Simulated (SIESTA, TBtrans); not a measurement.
# Transport through 9 atomic layers of AlP(001), P-terminated, between Pt(100) leads (relaxed at zero bias, lead layers held)

Aim: how much does the transmission of 9 atomic layers of AlP(001), P-terminated, between Pt(100) leads (relaxed at zero bias, lead layers held) hang on the level of theory, and what does each level cost? The current runs along the third cell vector; the first and last atoms are layers of the leads.

Program: SIESTA 5.4.2 and TBtrans 5.4.2. Level of theory: PBE, numerical atomic orbitals (DZP), PseudoDojo norm-conserving files converted to PSML; other levels are named step by step, in the first sound run; inputs show where later runs differ. Results are calculated unless marked as measured.

**1. Set-up**

The cell holds 35 atoms: 26 Pt, 5 P and 4 Al. Cell: a = 3.970 Å, b = 3.970 Å, c = 37.724 Å, α = 90.0°, β = 90.0°, γ = 90.0°. Regions: left electrode layer, 8 atoms (8 Pt); scattering region, 19 atoms (10 Pt, 5 P and 4 Al); right electrode layer, 8 atoms (8 Pt). The structure's axis is c.

**2. Relaxation with the leads held**

Contact distances set the coupling to the leads, so they are relaxed before any transport step; the lead layers are held so that they stay copies of the electrode cell.

File RELAX.fdf:

```
SystemLabel RELAX
NumberOfAtoms 35
NumberOfSpecies 3
%block ChemicalSpeciesLabel
  1 78 Pt
  2 15 P
  3 13 Al
%endblock ChemicalSpeciesLabel
LatticeConstant 1.0 Ang
%block LatticeVectors
  3.970000 0.000000 0.000000
  0.000000 3.970000 0.000000
  0.000000 0.000000 37.724407
%endblock LatticeVectors
AtomicCoordinatesFormat Ang
%block AtomicCoordinatesAndAtomicSpecies
  0.000000 0.000000 0.992500 1
  1.985000 1.985000 0.992500 1
  1.985000 0.000000 2.977500 1
  0.000000 1.985000 2.977500 1
  0.000000 0.000000 4.962500 1
  1.985000 1.985000 4.962500 1
  1.985000 0.000000 6.947500 1
  0.000000 1.985000 6.947500 1
  0.000000 0.000000 8.932500 1
  1.985000 1.985000 8.932500 1
  1.985000 0.000000 10.917500 1
  0.000000 1.985000 10.917500 1
  0.000000 0.000000 12.453688 2
  1.985000 0.000000 13.807692 3
  1.985000 1.985000 15.161696 2
  0.000000 1.985000 16.515700 3
  0.000000 0.000000 17.869703 2
  1.985000 0.000000 19.223707 3
  1.985000 1.985000 20.577711 2
  0.000000 1.985000 21.931715 3
  0.000000 0.000000 23.285718 2
  1.985000 0.000000 24.821907 1
  0.000000 1.985000 24.821907 1
  0.000000 0.000000 26.806907 1
  1.985000 1.985000 26.806907 1
  1.985000 0.000000 28.791907 1
  0.000000 1.985000 28.791907 1
  0.000000 0.000000 30.776907 1
  1.985000 1.985000 30.776907 1
  1.985000 0.000000 32.761907 1
  0.000000 1.985000 32.761907 1
  0.000000 0.000000 34.746907 1
  1.985000 1.985000 34.746907 1
  1.985000 0.000000 36.731907 1
  0.000000 1.985000 36.731907 1
%endblock AtomicCoordinatesAndAtomicSpecies
XC.Functional GGA
XC.Authors PBE
PAO.BasisSize DZP
PAO.EnergyShift 0.01 Ry
PAO.SplitNorm 0.15
Mesh.Cutoff 200 Ry
ElectronicTemperature 1200 K
Spin non-polarized
MaxSCFIterations 100
SCF.MustConverge false
SCF.DM.Tolerance 0.001
SCF.H.Tolerance 0.01 eV
SCF.Mixer.Method Pulay
SCF.Mixer.Weight 0.1
SCF.Mixer.History 8
WriteMullikenPop 1
%block kgrid.MonkhorstPack
  4 0 0 0.0
  0 4 0 0.0
  0 0 1 0.0
%endblock kgrid.MonkhorstPack
Diag.ParallelOverK true
MD.TypeOfRun Broyden
MD.Steps 14
MD.MaxForceTol 0.1 eV/Ang
MD.MaxDispl 0.15 Ang
Geometry.Must.Converge false
WriteForces true
WriteMDXmol true
%block Geometry.Constraints
  atom [1 -- 8]
  atom [28 -- 35]
%endblock Geometry.Constraints
```

The run is started by

```
OMP_NUM_THREADS=1 mpirun -n 4 siesta RELAX.fdf > relax.out
```

What it wrote:

```text
[set-up: chosen lines alone; mixer, timer, moment and ruler lines and repeats of a warning are left out throughout]
                           *  WELCOME TO SIESTA  *
reinit: Reading from file RELAX.fdf
reinit: System Label: RELAX
Semicore shell(s) with  8 electrons included in the valence for Pt
%block PAO.Basis                 # Define Basis set
# WARNING: This information might be incomplete!
Pt                    5                    # Species label, number of l-shells
 n=5   0   1                         # n, l, Nzeta
   2.496
   1.000
 n=6   0   2                         # n, l, Nzeta
   6.393      4.658
   1.000      1.000
 n=5   1   1                         # n, l, Nzeta
   2.949
   1.000
 n=6   1   1                         # n, l, Nzeta
   6.393
   1.000
 n=5   2   2                         # n, l, Nzeta
   4.859      3.270
   1.000      1.000
P                     2                    # Species label, number of l-shells
 n=3   0   2                         # n, l, Nzeta
   4.859      3.414
   1.000      1.000
 n=3   1   2 P   1                   # n, l, Nzeta, Polarization, NzetaPol
   6.081      4.321
   1.000      1.000
Al                    2                    # Species label, number of l-shells
 n=3   0   2                         # n, l, Nzeta
   6.130      4.449
   1.000      1.000
 n=3   1   2 P   1                   # n, l, Nzeta, Polarization, NzetaPol
   7.969      5.883
   1.000      1.000
%endblock PAO.Basis
siesta: System type = bulk
initatomlists: Number of atoms, orbitals, and projectors:     35   611   994
redata: Spin configuration                          = none
redata: Mesh Cutoff                                 =   200.0000 Ry
redata: Max. number of SCF Iter                     =      100
Total number of electrons:   505.000000
siesta: k-grid: Number of k-points = 11
  [ 1 -- 8 ]
  [ 28 -- 35 ]
                        Begin Broyden opt. move =      0
Attempting to read DM from file... Failed...
InitMesh: MESH = 36 x 36 x 324 = 419904
InitMesh: Mesh cutoff (required, used) =   200.000   203.867 Ry
[...]
iscf     Eharris(eV)        E_KS(eV)     FreeEng(eV)     dDmax    Ef(eV) dHmax(eV)
   scf:    1   -76592.700178   -87912.744150   -87914.277831  1.000449 -0.005194530.675130
   scf:    2   695014.504974   149655.917861   149655.637656 53.791750-11.727280**********
   scf:    3   -58346.451189   -79422.080562   -79422.613388 54.193799 -2.033098599.129901
   scf:    4   -77596.100495   -84276.894488   -84277.425904 13.860383 -2.324809708.645480
   scf:    5   -96435.240043   -92227.740527   -92229.075210  0.396017 -2.127396251.221404
   scf:    6   -93159.472746   -93461.803407   -93463.153448  0.302640 -1.830083 61.627643
   scf:    7   -93210.545284   -93399.286968   -93400.655438  0.100473 -1.732544 93.304571
   scf:    8   -91266.762554   -92967.433332   -92968.601833  0.514656 -1.830142159.581144
   scf:    9   -93573.014704   -93470.955877   -93472.504519  0.185765 -1.779523 38.485215
   scf:   10   -93541.413845   -93548.825936   -93550.278897  0.208236 -1.948662  7.631857
   scf:   11   -91819.118711   -92981.978554   -92983.107068  0.455864 -2.286488183.260185
   scf:   12   -93641.079729   -93550.242956   -93551.780802  0.292709 -2.300071 22.031155
[... 110 or more further cycles, with the geometry moves between them ...]
   scf:    8   -93565.463191   -93561.082490   -93562.596407  0.066736 -2.668676  5.462227
   scf:    9   -93554.032304   -93558.857108   -93560.360101  0.028506 -2.675375 11.448723
   scf:   10   -93551.545699   -93560.088035   -93561.597166  0.036324 -2.661665  9.641129
   scf:   11   -93557.589927   -93561.277178   -93562.776807  0.030872 -2.664735  6.075949
   scf:   12   -93559.770282   -93561.580373   -93563.089176  0.020114 -2.656363  5.018673
   scf:   13   -93562.048437   -93562.001005   -93563.509161  0.007554 -2.655979  0.342972
   scf:   14   -93561.991522   -93562.002379   -93563.509664  0.002276 -2.655897  0.447267
   scf:   15   -93562.004515   -93562.004925   -93563.512751  0.000909 -2.655322  0.023416
   scf:   16   -93562.004864   -93562.004972   -93563.512725  0.000153 -2.655447  0.055015
   scf:   17   -93562.004925   -93562.004988   -93563.512757  0.000154 -2.655409  0.043379
   scf:   18   -93562.004908   -93562.004959   -93563.512795  0.000091 -2.655275  0.021025
   scf:   19   -93562.004926   -93562.004946   -93563.512813  0.000209 -2.655142  0.005451
SCF Convergence by DM+H criterion
max |DM_out - DM_in|         :     0.0002091757
max |H_out - H_in|      (eV) :     0.0054514546
SCF cycle converged after 19 iterations
[...]
siesta: E_KS(eV) =           -93562.0049
[...]
Max    0.066788    constrained
[...]
outcoor: Relaxed atomic coordinates (Ang):
[...]
siesta: Final energy (eV):
siesta:  Band Struct. =  -15790.869498
siesta:       Kinetic =   26769.052767
siesta:       Hartree =  286619.345673
siesta:         Edftu =       0.000000
siesta:       Eso     =       0.000000
siesta:    Ext. field =       0.000000
siesta:         Exch. =  -16134.749427
siesta:         Corr. =   -1065.807261
siesta:     Bulk bias =       0.000000
siesta:   Exch.-corr. =  -17200.556688
siesta:  Ion-electron = -603331.600810
siesta:       Ion-ion =  213581.754113
siesta:       Ekinion =       0.000000
siesta: D3 dispersion =       0.000000
siesta:         Total =  -93562.004946
siesta:         Fermi =      -2.655142
[...]
WARNING: BASIS_ENTHALPY and BASIS_HARRIS_ENTHALPY files are deprecated. They will be removed in future releases.
[...]
Job completed
Job completed
```

Wall time 9.4 min (4 MPI ranks of Arm Neoverse V1, shared host); peak memory 1.3 GiB.

Relaxation path:

```
step  energy less that of the first step (eV)
   1                                   0.0000
   2                                  -0.1761
   3                                  -0.3404
   4                                  -0.3610
   5                                  -0.3700
```

The atoms that moved most (Å):

```
atom     dx     dy      dz  length
Pt12  0.000  0.000   0.118   0.118
Pt22  0.000  0.000  -0.114   0.114
 P21  0.000  0.000   0.084   0.084
 P13  0.000  0.000  -0.082   0.082
Pt11  0.000  0.000   0.058   0.058
Pt23  0.000  0.000  -0.055   0.055
Al20  0.000  0.000   0.041   0.041
Al14  0.000  0.000  -0.041   0.041
```

Final coordinates:

```cif
data_structure
_symmetry_space_group_name_H-M 'P 1'
_symmetry_Int_Tables_number 1
_cell_length_a 3.9700
_cell_length_b 3.9700
_cell_length_c 37.7244
_cell_angle_alpha 90.000
_cell_angle_beta 90.000
_cell_angle_gamma 90.000
_cell_volume 594.57
loop_
_atom_site_label
_atom_site_type_symbol
_atom_site_fract_x
_atom_site_fract_y
_atom_site_fract_z
_atom_site_occupancy
Pt1 Pt 0.00000 0.00000 0.02631 1
Pt2 Pt 0.50000 0.50000 0.02631 1
Pt3 Pt 0.50000 0.00000 0.07893 1
Pt4 Pt 0.00000 0.50000 0.07893 1
Pt5 Pt 0.00000 0.00000 0.13155 1
Pt6 Pt 0.50000 0.50000 0.13155 1
Pt7 Pt 0.50000 0.00000 0.18416 1
Pt8 Pt 0.00000 0.50000 0.18416 1
Pt9 Pt 0.00000 0.00000 0.23775 1
Pt10 Pt 0.50000 0.50000 0.23600 1
Pt11 Pt 0.50000 0.00000 0.29094 1
Pt12 Pt 0.00000 0.50000 0.29254 1
P13 P 0.00000 0.00000 0.32795 1
Al14 Al 0.50000 0.00000 0.36493 1
P15 P 0.50000 0.50000 0.40082 1
Al16 Al 0.00000 0.50000 0.43731 1
P17 P 0.00000 0.00000 0.47369 1
Al18 Al 0.50000 0.00000 0.51007 1
P19 P 0.50000 0.50000 0.54656 1
Al20 Al 0.00000 0.50000 0.58246 1
P21 P 0.00000 0.00000 0.61948 1
Pt22 Pt 0.50000 0.00000 0.65495 1
Pt23 Pt 0.00000 0.50000 0.65653 1
Pt24 Pt 0.00000 0.00000 0.70987 1
Pt25 Pt 0.50000 0.50000 0.71168 1
Pt26 Pt 0.50000 0.00000 0.76368 1
Pt27 Pt 0.00000 0.50000 0.76330 1
Pt28 Pt 0.00000 0.00000 0.81584 1
Pt29 Pt 0.50000 0.50000 0.81584 1
Pt30 Pt 0.50000 0.00000 0.86845 1
Pt31 Pt 0.00000 0.50000 0.86845 1
Pt32 Pt 0.00000 0.00000 0.92107 1
Pt33 Pt 0.50000 0.50000 0.92107 1
Pt34 Pt 0.50000 0.00000 0.97369 1
Pt35 Pt 0.00000 0.50000 0.97369 1
```

This step gave:

```
free energy                            : -93563.5128 eV
Fermi energy                           : -2.655 eV
orbitals                               : 611
largest force component on a free atom : 0.06679 eV/Å
geometry steps                         : 6
```

The path lists 5 of the run's 6 geometries; the energy of the last one is missing from the table. From the first geometry to the last the energy changes by -0.377 eV.

**3. One principal layer of the lead**

This step: PBE, numerical atomic orbitals (DZP), PseudoDojo norm-conserving files converted to PSML; periodic bulk run (SIESTA 5.4.2).

System of this step: principal layer of the lead. The cell holds 8 atoms: 8 Pt. Cell: a = 3.970 Å, b = 3.970 Å, c = 7.940 Å, α = 90.0°, β = 90.0°, γ = 90.0°. The structure's axis is c.

The half-infinite leads enter through self-energies, which come from the Hamiltonian of one bulk principal layer. This run also gives the lead's Fermi level, to which the junction is matched.

File ELEC.fdf:

```
SystemLabel ELEC
NumberOfAtoms 8
NumberOfSpecies 3
%block ChemicalSpeciesLabel
  1 78 Pt
  2 15 P
  3 13 Al
%endblock ChemicalSpeciesLabel
LatticeConstant 1.0 Ang
%block LatticeVectors
  3.970000 0.000000 0.000000
  0.000000 3.970000 0.000000
  0.000000 0.000000 7.940000
%endblock LatticeVectors
AtomicCoordinatesFormat Ang
%block AtomicCoordinatesAndAtomicSpecies
  0.000000 0.000000 0.992500 1
  1.985000 1.985000 0.992500 1
  1.985000 0.000000 2.977500 1
  0.000000 1.985000 2.977500 1
  0.000000 0.000000 4.962500 1
  1.985000 1.985000 4.962500 1
  1.985000 0.000000 6.947500 1
  0.000000 1.985000 6.947500 1
%endblock AtomicCoordinatesAndAtomicSpecies
XC.Functional GGA
XC.Authors PBE
PAO.BasisSize DZP
PAO.EnergyShift 0.01 Ry
PAO.SplitNorm 0.15
Mesh.Cutoff 300 Ry
ElectronicTemperature 300 K
Spin non-polarized
MaxSCFIterations 200
SCF.MustConverge true
SCF.DM.Tolerance 0.0001
SCF.H.Tolerance 0.001 eV
SCF.Mixer.Method Pulay
SCF.Mixer.Weight 0.05
SCF.Mixer.History 10
WriteMullikenPop 1
%block kgrid.MonkhorstPack
  8 0 0 0.0
  0 8 0 0.0
  0 0 12 0.0
%endblock kgrid.MonkhorstPack
Diag.ParallelOverK true
TS.HS.Save true
TS.DE.Save true
```

The run is started by

```
OMP_NUM_THREADS=1 mpirun -n 4 siesta ELEC.fdf > periodic.lead.out
```

What it wrote:

```text
[set-up: chosen lines alone; mixer, timer, moment and ruler lines and repeats of a warning are left out throughout]
                           *  WELCOME TO SIESTA  *
reinit: Reading from file ELEC.fdf
reinit: System Label: ELEC
Semicore shell(s) with  8 electrons included in the valence for Pt
%block PAO.Basis                 # Define Basis set
# WARNING: This information might be incomplete!
Pt                    5                    # Species label, number of l-shells
 n=5   0   1                         # n, l, Nzeta
   2.496
   1.000
 n=6   0   2                         # n, l, Nzeta
   6.393      4.658
   1.000      1.000
 n=5   1   1                         # n, l, Nzeta
   2.949
   1.000
 n=6   1   1                         # n, l, Nzeta
   6.393
   1.000
 n=5   2   2                         # n, l, Nzeta
   4.859      3.270
   1.000      1.000
P                     2                    # Species label, number of l-shells
 n=3   0   2                         # n, l, Nzeta
   4.859      3.414
   1.000      1.000
 n=3   1   2 P   1                   # n, l, Nzeta, Polarization, NzetaPol
   6.081      4.321
   1.000      1.000
Al                    2                    # Species label, number of l-shells
 n=3   0   2                         # n, l, Nzeta
   6.130      4.449
   1.000      1.000
 n=3   1   2 P   1                   # n, l, Nzeta, Polarization, NzetaPol
   7.969      5.883
   1.000      1.000
%endblock PAO.Basis
siesta: System type = bulk
initatomlists: Number of atoms, orbitals, and projectors:      8   152   256
redata: Spin configuration                          = none
redata: Mesh Cutoff                                 =   300.0000 Ry
redata: Max. number of SCF Iter                     =      200
Total number of electrons:   144.000000
siesta: k-grid: Number of k-points = 424
Attempting to read DM from file... Failed...
InitMesh: MESH = 48 x 48 x 90 = 207360
InitMesh: Mesh cutoff (required, used) =   300.000   355.096 Ry
[...]
iscf     Eharris(eV)        E_KS(eV)     FreeEng(eV)     dDmax    Ef(eV) dHmax(eV)
   scf:    1   -28371.127373   -28402.120645   -28402.149347  1.024533  0.466691  9.488851
   scf:    2   -28409.007988   -28405.614736   -28405.644278  0.077536  0.211273  8.510720
   scf:    3   -28426.274392   -28419.865586   -28419.902505  0.588561 -2.044163  0.101860
   scf:    4   -28419.871325   -28419.872344   -28419.909075  0.014690 -1.982768  0.155258
   scf:    5   -28419.874592   -28419.873744   -28419.911260  0.011533 -2.054573  0.011317
   scf:    6   -28419.873745   -28419.873745   -28419.911264  0.000118 -2.055221  0.009503
   scf:    7   -28419.873738   -28419.873744   -28419.911273  0.000676 -2.060501  0.000355
mix: Pulay -- inversion failed, > SVD [rank/size] 3 / 6
   scf:    8   -28419.873744   -28419.873744   -28419.911273  0.000019 -2.060435  0.000077
SCF Convergence by DM+H criterion
max |DM_out - DM_in|         :     0.0000192685
max |H_out - H_in|      (eV) :     0.0000774598
SCF cycle converged after 8 iterations
[...]
siesta: E_KS(eV) =           -28419.8737
[...]
Max    0.005025    constrained
[...]
siesta: Final energy (eV):
siesta:  Band Struct. =   -4672.665857
siesta:       Kinetic =    8100.713363
siesta:       Hartree =    4254.473955
siesta:         Edftu =       0.000000
siesta:       Eso     =       0.000000
siesta:    Ext. field =       0.000000
siesta:         Exch. =   -4855.865259
siesta:         Corr. =    -313.940213
siesta:     Bulk bias =       0.000000
siesta:   Exch.-corr. =   -5169.805471
siesta:  Ion-electron =  -17576.542011
siesta:       Ion-ion =  -18028.713579
siesta:       Ekinion =       0.000000
siesta: D3 dispersion =       0.000000
siesta:         Total =  -28419.873744
siesta:         Fermi =      -2.060435
[...]
WARNING: BASIS_ENTHALPY and BASIS_HARRIS_ENTHALPY files are deprecated. They will be removed in future releases.
[...]
Mulliken Atomic Populations:
Atom #   charge [q] valence [e]  Species
     1     0.000000   18.000000  Pt
     2    -0.000000   18.000000  Pt
     3     0.000000   18.000000  Pt
     4    -0.000000   18.000000  Pt
     5     0.000000   18.000000  Pt
     6    -0.000000   18.000000  Pt
     7     0.000000   18.000000  Pt
     8    -0.000000   18.000000  Pt
--------------------
 Total     0.000000
[...]
Job completed
Job completed
```

The job ended after 25 s (4 MPI ranks; peak memory 0.82 GiB).

Numbers from this step:

- free energy: -28419.9113 eV
- Fermi energy: -2.060 eV
- orbitals: 152
- largest coupling past the next principal layer: 0 eV

SIESTA lists orbital radii in bohr. The longest on the lead's atoms, 6.39 bohr, is 3.38 Å, so two such orbitals overlap up to 6.77 Å; the nearest atoms of layers two apart are 10.12 Å apart. The projectors of the pseudopotentials let the Hamiltonian reach a little farther than the overlap.

The open system couples each principal layer to its neighbours alone. The stored Hamiltonian has no element past the next layer.

[end of part 1 of 3]

[Logs are printed without paths, hosts, clocks, repeated set-up lines and the standing remarks that a program may print on its own settings, such as how far it seeks lower states.]

[Hosts, paths, dates, database ids (printed as entryN), source tags and the programs' standing remarks are cut or masked in the printed files.]

[The hand estimate by Mott's formula is printed only where it lies within 25 % of the full integral.]
